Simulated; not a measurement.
# Ca on Zr(0001): change of the work function

Wanted: Δφ(θ) for Ca/Zr(0001), starting from the hcp site.

Program: an electronic-structure code. Level of theory: plane-wave DFT, PBE, built-in PAW, in the first sound run; inputs show where later runs differ. Results are calculated unless marked as measured.

## Step 1: The starting structure

The cell holds 4 atoms: 4 Zr. Cell: a = 3.230 Å, b = 3.230 Å, c = 25.718 Å, α = 90.0°, β = 90.0°, γ = 60.0°. Vacuum lies along c.

## Step 2: The clean slab

The bare slab comes first, as the zero from which every change is counted. The two lowest layers are held at bulk places and the upper ones relax. The dipole correction removes the false field that a one-sided slab makes across the periodic vacuum, so each face gets a flat vacuum level of its own.

The input, input.yaml:

```yaml
crystal:
  lattice:
    - [3.23, 0.0, 0.0]
    - [1.615, 2.7972620542, 0.0]
    - [0.0, 0.0, 25.718085]
  atoms:
    - { symbol: Zr, position: [0.6666666667, 0.6666666667, 0.3499482951] }
    - { symbol: Zr, position: [0.0, 0.0, 0.449982765] }
    - { symbol: Zr, position: [0.6666666667, 0.6666666667, 0.550017235] }
    - { symbol: Zr, position: [0.0, 0.0, 0.6500517049] }
kpoints:
  mp_grid: { grid: [11, 11, 1] }
hamiltonian:
  xc: pbe
scf:
  occupations: { method: fermi_dirac, width: 0.1 }
  convergence: { dr2_threshold: 1.0e-08 }
efield:
  axis: 3
  dipole_correction: true
  ramp_position: 0.97
  ramp_width: 0.06
relax:
  f_tol: 0.02
  max_steps: 60
  constraints: [{ sites: [0, 1] }]
output:
  write_potential: true
  write_density: true
  volumetric_format: npy
```

Command:

```console
dft run input.yaml --threads 4 --pin off --max-ram 12288MiB --backend cpu --events-out ev --progress --plain --runs-dir out
```

Numbers of over 12 decimals in the logs are rounded to 6 here.

The log of the run:

```text
Engine: dft, aarch64-unknown-linux-gnu
Pseudopotentials: kind: paw
Pseudopotential: Zr, paw, valence charge 12, recommended cutoff 420 eV (normal), Zr.paw
Functional definition: PBE
  parameter kappa = 0.804
  parameter beta = 0.066725
  exchange = pbe_x(kappa = kappa, mu = beta*pi^2/3)
  correlation = pbe_c(beta = beta)
Crystal: 4 atoms, lattice volume = 232.367 Å³
Basis set: ecut = 420 eV, 4609 PW (Γ), exchange–correlation on 48×48×360 points (8 copies of the dense FFT grid, shifted against one another)
Bands: 29, of which v1, the nominal top of the filled ones, is band 24 counted from 1 (23 counted from 0)
Symmetry: 6 space group operations
k-points: 16 of 121 (time reversal used)
Non-local potential: Zr, projectors of the file, l = 0: 3, l = 1: 2, l = 2: 2, l = 3: 2
PAW form: soft (Blöchl's): semilocal exchange-correlation on the pseudo side does not see the compensation charge
PAW one-centre angular grid: Zr, 590 points (default); XC on 64 Gauss nodes
Initial density: superposition of atomic densities (neutral atoms: chi_scale 0, normalization atom), corrected by the library's trained network
Initial wavefunctions: pseudopotential atomic-orbital guess
Functional: x = pbe(κ = 0.804, μ = 0.219515), c = pbe(β = 0.066725)
SCF iter   1: F=—  HF=-16733.554771 eV  |F-HF|=—  |Δ(HF+E_count)|=         —  Δρ=4.50e-3  dr2=5.38e-1  ethr=1.77e-3  p=-0.000 e·Å  D=-3.08e-14 V/Å  ΔV_dip=0.00 eV  dr2_dipole=3.39e-6  V_vac-E_F(+/−)=4.14/4.13 eV  ⟨swp⟩=5.8  Hψ=4491  notcnv=0
efield: sawtooth ramp at fractional position 0.9700 (set: `efield.ramp_position`, or a place that a band, a saddle search or an elastic batch's reference lends), width 0.0600; the density the first Hamiltonian is built on has a dipole p = -0.000 e·Å; the dipole correction subtracts the counter field D = -3.08e-14 V/Å, which shifts the + side's vacuum level by +0.00 eV against the − side's; the planar-averaged density in the ramp window peaks in size at 2.6e-5 e/Å³
automatic band count: the SCF goes on with 34 bands, as 29 were too few: the levels above may hold too much charge
preconditioner: auto → LDOS  [metal: Δε(μ)=0.019 eV  Ē_g=3.165 eV  σ=0.100 eV  W_gap=0.05  n_scr=16 (ndim 8)  ℏωp=9.7 eV  f_vac=0.521  D(μ)=7.10/eV (n_scr^D=48)  β→1.0]
SCF iter   2: F=—  HF=-16733.544664 eV  |F-HF|=—  |Δ(HF+E_count)|=   1.01e-2  Δρ=1.12e-3  dr2=1.20e-2  ethr=1.12e-3  p=0.000 e·Å  D=4.93e-5 V/Å  ΔV_dip=-0.00 eV  dr2_dipole=2.80e-6  V_vac-E_F(+/−)=4.16/4.16 eV  ⟨swp⟩=1.7  Hψ=689  notcnv=0
SCF iter   3: F=—  HF=-16733.545009 eV  |F-HF|=—  |Δ(HF+E_count)|=   3.45e-4  Δρ=3.70e-4  dr2=1.92e-3  ethr=2.49e-5  p=0.000 e·Å  D=1.64e-5 V/Å  ΔV_dip=-0.00 eV  dr2_dipole=1.15e-7  V_vac-E_F(+/−)=4.18/4.18 eV  ⟨swp⟩=1.6  Hψ=632  notcnv=0
SCF iter   4: F=—  HF=-16733.545092 eV  |F-HF|=—  |Δ(HF+E_count)|=   8.29e-5  Δρ=1.21e-4  dr2=6.34e-5  ethr=4.00e-6  p=0.000 e·Å  D=8.03e-6 V/Å  ΔV_dip=-0.00 eV  dr2_dipole=7.92e-10  V_vac-E_F(+/−)=4.18/4.18 eV  ⟨swp⟩=1.4  Hψ=613  notcnv=0
SCF iter   5: F=—  HF=-16733.545108 eV  |F-HF|=—  |Δ(HF+E_count)|=   1.58e-5  Δρ=4.26e-5  dr2=5.20e-6  ethr=1.32e-7  p=0.000 e·Å  D=4.52e-6 V/Å  ΔV_dip=-0.00 eV  dr2_dipole=1.41e-9  V_vac-E_F(+/−)=4.18/4.18 eV  ⟨swp⟩=2.5  Hψ=874  notcnv=0
SCF iter   6: F=—  HF=-16733.544976 eV  |F-HF|=—  |Δ(HF+E_count)|=   1.32e-4  Δρ=1.53e-5  dr2=1.02e-6  ethr=1.08e-8  p=0.000 e·Å  D=2.22e-6 V/Å  ΔV_dip=-0.00 eV  dr2_dipole=6.69e-11  V_vac-E_F(+/−)=4.18/4.18 eV  ⟨swp⟩=2.2  Hψ=861  notcnv=0
SCF iter   7: F=—  HF=-16733.544976 eV  |F-HF|=—  |Δ(HF+E_count)|=   5.43e-7  Δρ=4.92e-6  dr2=7.49e-8  ethr=2.13e-9  p=0.000 e·Å  D=1.14e-6 V/Å  ΔV_dip=-0.00 eV  dr2_dipole=6.92e-12  V_vac-E_F(+/−)=4.18/4.18 eV  ⟨swp⟩=2.0  Hψ=766  notcnv=0
SCF iter   8: F=-16733.544976 eV  HF=-16733.544976 eV  |F-HF|=3.63e-8  |Δ(HF+E_count)|=   8.84e-8  Δρ=1.39e-6  dr2=4.31e-9  ethr=2.08e-11  p=0.000 e·Å  D=6.00e-7 V/Å  ΔV_dip=-0.00 eV  dr2_dipole=7.45e-14  V_vac-E_F(+/−)=4.18/4.18 eV  ⟨swp⟩=9.7  Hψ=3548  notcnv=0
SCF 1 converged in 8 iterations: F = -16733.544976 eV  dr2 = 4.31e-9
  greatest PAW one-centre occupation: 0.996 electrons in one spin orbital (limit 2), on the Zr atom at site 0 (counted from 0), in its partial waves of l = 0
relax step   1: F+E_penalty+E_count = -16733.54497623 eV  Δ(F+E_penalty+E_count) = +0.000e0 eV  max|allowed force component| = 6.182e-1 eV/Å  Δτ_max = 0.0000 Å  (8 SCF iters, accepted)
Bands: 34, of which v1, the nominal top of the filled ones, is band 24 counted from 1 (23 counted from 0)
Initial density: handed on by an earlier stage of this run
Initial wavefunctions: those handed on with the density
SCF iter   1: F=—  HF=-16733.684457 eV  |F-HF|=—  |Δ(HF+E_count)|=         —  Δρ=8.27e-3  dr2=2.96e0  ethr=3.10e-3  p=0.000 e·Å  D=5.44e-7 V/Å  ΔV_dip=-0.00 eV  dr2_dipole=4.74e-1  V_vac-E_F(+/−)=4.17/4.17 eV  ⟨swp⟩=3.7  Hψ=1345  notcnv=0
efield: sawtooth ramp at fractional position 0.9700 (set: `efield.ramp_position`, or a place that a band, a saddle search or an elastic batch's reference lends), width 0.0600; the density the first Hamiltonian is built on has a dipole p = 0.000 e·Å; the dipole correction subtracts the counter field D = 5.44e-7 V/Å, which shifts the + side's vacuum level by -0.00 eV against the − side's; the planar-averaged density in the ramp window peaks in size at 6.5e-7 e/Å³
preconditioner: auto → LDOS  [metal: Δε(μ)=0.020 eV  Ē_g=3.215 eV  σ=0.100 eV  W_gap=0.05  n_scr=16 (ndim 8)  ℏωp=9.7 eV  f_vac=0.524  D(μ)=6.30/eV (n_scr^D=18)  β→1.0]
SCF iter   2: F=—  HF=-16733.584599 eV  |F-HF|=—  |Δ(HF+E_count)|=   9.99e-2  Δρ=4.08e-3  dr2=1.98e-1  ethr=3.10e-3  p=0.006 e·Å  D=5.05e-3 V/Å  ΔV_dip=-0.13 eV  dr2_dipole=2.77e-3  V_vac-E_F(+/−)=4.07/4.20 eV  ⟨swp⟩=2.2  Hψ=914  notcnv=0
SCF iter   3: F=—  HF=-16733.572876 eV  |F-HF|=—  |Δ(HF+E_count)|=   1.17e-2  Δρ=1.72e-3  dr2=3.18e-2  ethr=4.12e-4  p=0.003 e·Å  D=2.20e-3 V/Å  ΔV_dip=-0.06 eV  dr2_dipole=1.11e-3  V_vac-E_F(+/−)=4.14/4.19 eV  ⟨swp⟩=2.0  Hψ=886  notcnv=0
SCF iter   4: F=—  HF=-16733.568125 eV  |F-HF|=—  |Δ(HF+E_count)|=   4.75e-3  Δρ=3.41e-4  dr2=1.49e-3  ethr=6.63e-5  p=0.003 e·Å  D=2.62e-3 V/Å  ΔV_dip=-0.07 eV  dr2_dipole=6.01e-4  V_vac-E_F(+/−)=4.12/4.19 eV  ⟨swp⟩=2.3  Hψ=786  notcnv=0
SCF iter   5: F=—  HF=-16733.568178 eV  |F-HF|=—  |Δ(HF+E_count)|=   5.25e-5  Δρ=8.43e-5  dr2=3.71e-5  ethr=3.10e-6  p=0.003 e·Å  D=2.43e-3 V/Å  ΔV_dip=-0.06 eV  dr2_dipole=2.30e-6  V_vac-E_F(+/−)=4.12/4.19 eV  ⟨swp⟩=1.8  Hψ=764  notcnv=0
[...]
SCF iter   3: F=—  HF=-16733.586020 eV  |F-HF|=—  |Δ(HF+E_count)|=   1.12e-3  Δρ=8.04e-4  dr2=5.99e-3  ethr=4.21e-5  p=0.002 e·Å  D=1.19e-3 V/Å  ΔV_dip=-0.03 eV  dr2_dipole=8.58e-5  V_vac-E_F(+/−)=4.15/4.18 eV  ⟨swp⟩=2.0  Hψ=921  notcnv=0
SCF iter   4: F=—  HF=-16733.584988 eV  |F-HF|=—  |Δ(HF+E_count)|=   1.03e-3  Δρ=1.49e-4  dr2=1.33e-4  ethr=1.25e-5  p=0.001 e·Å  D=7.53e-4 V/Å  ΔV_dip=-0.02 eV  dr2_dipole=8.30e-6  V_vac-E_F(+/−)=4.16/4.18 eV  ⟨swp⟩=2.1  Hψ=717  notcnv=0
SCF iter   5: F=—  HF=-16733.584998 eV  |F-HF|=—  |Δ(HF+E_count)|=   1.02e-5  Δρ=4.96e-5  dr2=1.77e-5  ethr=2.78e-7  p=0.001 e·Å  D=5.34e-4 V/Å  ΔV_dip=-0.01 eV  dr2_dipole=1.92e-8  V_vac-E_F(+/−)=4.17/4.18 eV  ⟨swp⟩=2.0  Hψ=734  notcnv=0
SCF iter   6: F=—  HF=-16733.584990 eV  |F-HF|=—  |Δ(HF+E_count)|=   8.33e-6  Δρ=1.34e-5  dr2=1.28e-6  ethr=3.69e-8  p=0.001 e·Å  D=4.87e-4 V/Å  ΔV_dip=-0.01 eV  dr2_dipole=1.22e-8  V_vac-E_F(+/−)=4.17/4.18 eV  ⟨swp⟩=2.2  Hψ=753  notcnv=0
SCF iter   7: F=—  HF=-16733.584860 eV  |F-HF|=—  |Δ(HF+E_count)|=   1.30e-4  Δρ=3.66e-6  dr2=8.61e-8  ethr=2.66e-9  p=0.001 e·Å  D=4.61e-4 V/Å  ΔV_dip=-0.01 eV  dr2_dipole=2.07e-8  V_vac-E_F(+/−)=4.17/4.18 eV  ⟨swp⟩=2.2  Hψ=820  notcnv=0
SCF iter   8: F=—  HF=-16733.584860 eV  |F-HF|=—  |Δ(HF+E_count)|=   3.13e-8  Δρ=1.38e-6  dr2=1.23e-8  ethr=2.08e-11  p=0.001 e·Å  D=4.60e-4 V/Å  ΔV_dip=-0.01 eV  dr2_dipole=2.77e-9  V_vac-E_F(+/−)=4.17/4.18 eV  ⟨swp⟩=9.6  Hψ=3597  notcnv=0
SCF iter   9: F=-16733.584860 eV  HF=-16733.584860 eV  |F-HF|=2.18e-11  |Δ(HF+E_count)|=   1.09e-8  Δρ=3.19e-7  dr2=6.21e-10  ethr=2.08e-11  p=0.001 e·Å  D=4.60e-4 V/Å  ΔV_dip=-0.01 eV  dr2_dipole=1.29e-11  V_vac-E_F(+/−)=4.17/4.18 eV  ⟨swp⟩=8.4  Hψ=3091  notcnv=0
SCF 3 converged in 9 iterations: F = -16733.584860 eV  dr2 = 6.21e-10
relax step   3: F+E_penalty+E_count = -16733.58485971 eV  Δ(F+E_penalty+E_count) = -1.682e-2 eV  max|allowed force component| = 5.915e-2 eV/Å  Δτ_max = 0.0630 Å  (9 SCF iters, accepted)
SCF iter   1: F=—  HF=-16733.585863 eV  |F-HF|=—  |Δ(HF+E_count)|=         —  Δρ=5.38e-4  dr2=6.58e-3  ethr=3.87e-4  p=0.001 e·Å  D=4.60e-4 V/Å  ΔV_dip=-0.01 eV  dr2_dipole=2.22e-5  V_vac-E_F(+/−)=4.17/4.18 eV  ⟨swp⟩=2.0  Hψ=863  notcnv=0
efield: sawtooth ramp at fractional position 0.9700 (set: `efield.ramp_position`, or a place that a band, a saddle search or an elastic batch's reference lends), width 0.0600; the density the first Hamiltonian is built on has a dipole p = 0.001 e·Å; the dipole correction subtracts the counter field D = 4.60e-4 V/Å, which shifts the + side's vacuum level by -0.01 eV against the − side's; the planar-averaged density in the ramp window peaks in size at 5.6e-7 e/Å³
preconditioner: auto → LDOS  [metal: Δε(μ)=0.067 eV  Ē_g=3.188 eV  σ=0.100 eV  W_gap=0.16  n_scr=16 (ndim 8)  ℏωp=9.7 eV  f_vac=0.523  D(μ)=6.61/eV (n_scr^D=36)  β→1.0]
SCF iter   2: F=—  HF=-16733.585516 eV  |F-HF|=—  |Δ(HF+E_count)|=   3.47e-4  Δρ=3.07e-4  dr2=1.47e-3  ethr=1.37e-5  p=0.001 e·Å  D=1.09e-3 V/Å  ΔV_dip=-0.03 eV  dr2_dipole=2.81e-5  V_vac-E_F(+/−)=4.15/4.18 eV  ⟨swp⟩=2.1  Hψ=759  notcnv=0
SCF iter   3: F=—  HF=-16733.585433 eV  |F-HF|=—  |Δ(HF+E_count)|=   8.26e-5  Δρ=9.32e-5  dr2=7.15e-5  ethr=3.06e-6  p=0.001 e·Å  D=7.66e-4 V/Å  ΔV_dip=-0.02 eV  dr2_dipole=1.21e-6  V_vac-E_F(+/−)=4.16/4.18 eV  ⟨swp⟩=2.1  Hψ=698  notcnv=0
SCF iter   4: F=—  HF=-16733.585420 eV  |F-HF|=—  |Δ(HF+E_count)|=   1.34e-5  Δρ=2.69e-5  dr2=2.79e-6  ethr=1.49e-7  p=0.001 e·Å  D=7.54e-4 V/Å  ΔV_dip=-0.02 eV  dr2_dipole=2.32e-10  V_vac-E_F(+/−)=4.16/4.18 eV  ⟨swp⟩=2.0  Hψ=895  notcnv=0
SCF iter   5: F=—  HF=-16733.585287 eV  |F-HF|=—  |Δ(HF+E_count)|=   1.33e-4  Δρ=6.89e-6  dr2=3.47e-7  ethr=5.82e-9  p=0.001 e·Å  D=7.14e-4 V/Å  ΔV_dip=-0.02 eV  dr2_dipole=1.23e-10  V_vac-E_F(+/−)=4.16/4.18 eV  ⟨swp⟩=2.2  Hψ=784  notcnv=0
SCF iter   6: F=—  HF=-16733.585287 eV  |F-HF|=—  |Δ(HF+E_count)|=   1.12e-7  Δρ=2.68e-6  dr2=7.60e-8  ethr=7.23e-10  p=0.001 e·Å  D=6.86e-4 V/Å  ΔV_dip=-0.02 eV  dr2_dipole=3.90e-9  V_vac-E_F(+/−)=4.16/4.18 eV  ⟨swp⟩=2.6  Hψ=879  notcnv=0
SCF iter   7: F=-16733.585287 eV  HF=-16733.585287 eV  |F-HF|=6.26e-10  |Δ(HF+E_count)|=   7.52e-9  Δρ=1.11e-6  dr2=8.31e-9  ethr=2.08e-11  p=0.001 e·Å  D=6.67e-4 V/Å  ΔV_dip=-0.02 eV  dr2_dipole=1.06e-9  V_vac-E_F(+/−)=4.17/4.18 eV  ⟨swp⟩=7.1  Hψ=3599  notcnv=0
SCF 4 converged in 7 iterations: F = -16733.585287 eV  dr2 = 8.31e-9
relax step   4: F+E_penalty+E_count = -16733.58528726 eV  Δ(F+E_penalty+E_count) = -4.275e-4 eV  max|allowed force component| = 7.703e-3 eV/Å  Δτ_max = 0.0131 Å  (7 SCF iters, accepted)
NSCF: frozen V_eff on 16 k-points
the band table was solved once a step of the walk had ended and its energy, with any forces and stress, was formed, with the checks that follow a solve (2456 applications of the Hamiltonian). They found nothing against the state; the energy, forces and stress were not computed again (output.eigenvalues in the input reference)
WARN: The output density's exchange-correlation potential varies sharply where the density is thin. Do not read a vacuum level from v_tot or v_xc, or from such a field of the output density. On a cell that repeats whose density bears no net charge and no dipole along the vacuum's axis use v_es (v_loc + v_h of the components); under efield.dipole_correction with no amplitude use v_es + v_field, which holds any externa [...]
SCF converged after 7 iterations
Free energy (F): -16733.585287 eV
Harris-Foulkes:  -16733.585287 eV  (|F-HF|=6.26e-10)
Internal energy: -16733.368324 eV  (E = F + TS)
E sigma→0 (E₀):  -16733.476806 eV
Entropy (-TS):   -0.216963 eV (-54.241 meV/atom)
Fermi energy:    3.217433 eV
Dipole field:    D = 0.000626 V/Å  (p = 0.000804 e·Å, saw-weighted, corrected)
Work function:   Φ+ = 4.1661 eV   Φ− = 4.1822 eV
Levels:          The Fermi level and band energies are counted from a zero that moves with the ramp; work functions are not
--- Per-component energies (eV) ---
  E_band       = -903.779152
  E_kinetic    = 1326.057638
  E_local      = -39090.092922  (includes V_loc(G=0)·N_el)
  E_nonlocal   = 323.557454
  E_hartree    = 18808.902591
  E_xc         = -642.858456
  E_vxc        = -758.633837  (∫ρ·V_xc dr)
  E_paw        = -11816.665826  (= ΣΔE_a)
  E_vpaw       = -322.473049  (= ΣTr[D̂ρ^β])
  E_aug_tail   = 0.000098  (compensation charges beyond the density's cutoff)
  E_efield     = 0.000000  (sawtooth field / dipole correction)
  E_vefield    = -0.000458  (∫n·V_field dr)
  E_ewald      = 14357.731098
  E_smearing   = -0.216963  (= −TS)
  E_closure    = 0.000000  (closes the sum)
  Σ components = -16733.585287   (vs F -16733.585287, Δ=0.00e0)
--- Forces (eV/Å), atoms counted from 1 ---
  atom   1  Zr     0.00000000    -0.00000000     0.46037750
  atom   2  Zr    -0.00000000     0.00000000    -0.45826534
  atom   3  Zr     0.00000000    -0.00000000    -0.00770292
  atom   4  Zr     0.00000000     0.00000000     0.00559656
  max |Σ_I F_I| component: 5.80e-6 eV/Å
--- Band table (eV; the first three rows and the last of 16) ---
  k-point 0: bands = [... 20 lower, 2.9746, 3.2786, 3.7894, 3.8600, 3.9934, 3.9934, 4.0847, 4.0847, ... 6 higher]
  k-point 1: bands = [... 20 lower, 2.8584, 3.2471, 3.5268, 3.5933, 3.8225, 3.9566, 4.1668, 4.1967, ... 6 higher]
  k-point 2: bands = [... 20 lower, 2.4999, 2.8384, 2.9873, 3.2796, 3.4361, 3.6367, 4.0299, 4.2494, ... 6 higher]
  k-point 15: bands = [... 20 lower, 2.0280, 2.4502, 2.5587, 3.0569, 3.1628, 3.4868, 3.4889, 3.6003, ... 6 higher]
--- Relaxed structure (4 steps of the walk, 4 accepted, 0 SCFs on fresh bases) ---
  F+E_penalty+E_count = -16733.58528726 eV   max|allowed force component| = 7.703e-3 eV/Å
  atoms:
    - { symbol: Zr, position: [0.666667, 0.666667, 0.3499482951] }
    - { symbol: Zr, position: [0.0, 0.0, 0.449982765] }
    - { symbol: Zr, position: [0.666667, 0.666667, 0.553858] }
    - { symbol: Zr, position: [-1.482867576254536e-18, -5.002755535375322e-19, 0.648581] }
```

The job ended after 12 s (4 threads of Arm Neoverse V2, shared host; peak memory 0.54 GiB).

Relaxation path:

```tsv
step	energy less that of the first step (eV)	largest force component (eV/Å)
1	0.0000	0.6182
2	-0.0231	0.4879
3	-0.0399	0.0591
4	-0.0403	0.0077
```

The run keeps the 6 symmetry operations that it works with, so distortions that break them were not tested.

The atoms that moved most (Å):

```tsv
atom	dx	dy	dz	length
Zr3	0.000	0.000	0.099	0.099
Zr4	0.000	0.000	-0.038	0.038
```

The relaxed structure:

```xyz
4
Lattice="3.2300 0.0000 0.0000 1.6150 2.7973 0.0000 0.0000 0.0000 25.7181" Properties=species:S:1:pos:R:3
Zr    3.2300    1.8648    9.0000
Zr    0.0000    0.0000   11.5727
Zr    3.2300    1.8648   14.2442
Zr    0.0000    0.0000   16.6803
```

Numbers from this step:

```yaml
energy_at_zero_smearing: -16733.4768 eV
work_function_upper_face: 4.166 eV
dipole_along_the_normal: 8.04e-4 e·Å
```

Running mean over 2.573 Å of the planar mean; the ramp of the sawtooth is left out. Electron's electrostatic potential energy less the Fermi level against z:

```tsv
z (Å)	electron's electrostatic potential energy less the Fermi level (eV)
4	4.18
5	4.15
6	3.92
7	2.15
8	-5.13
9	-8.45
10	-8.32
11	-8.29
12	-8.16
13	-7.60
14	-8.24
15	-9.04
16	-9.04
17	-8.17
18	-2.51
19	3.10
20	4.04
21	4.15
22	4.16
```

The relaxation took 4 steps and lowered the energy by 0.040 eV; the largest force on the free atoms ends at 0.0077 eV/Å.

The work function of the upper face is 4.17 eV.

(Part 1 of 5 ends here.)

[Logs are printed without paths, hosts, clocks, repeated set-up lines and the standing remarks that a program may print on its own settings, such as how far it seeks lower states.]

[Hosts, paths, dates, database ids (printed as entryN), source tags and the programs' standing remarks are cut or masked in the printed files.]

[Maps of the electrostatic potential energy from the program leave out the sawtooth potential of an applied field or a dipole correction, so their vacuum need not be flat; planar profiles and work functions include it.]
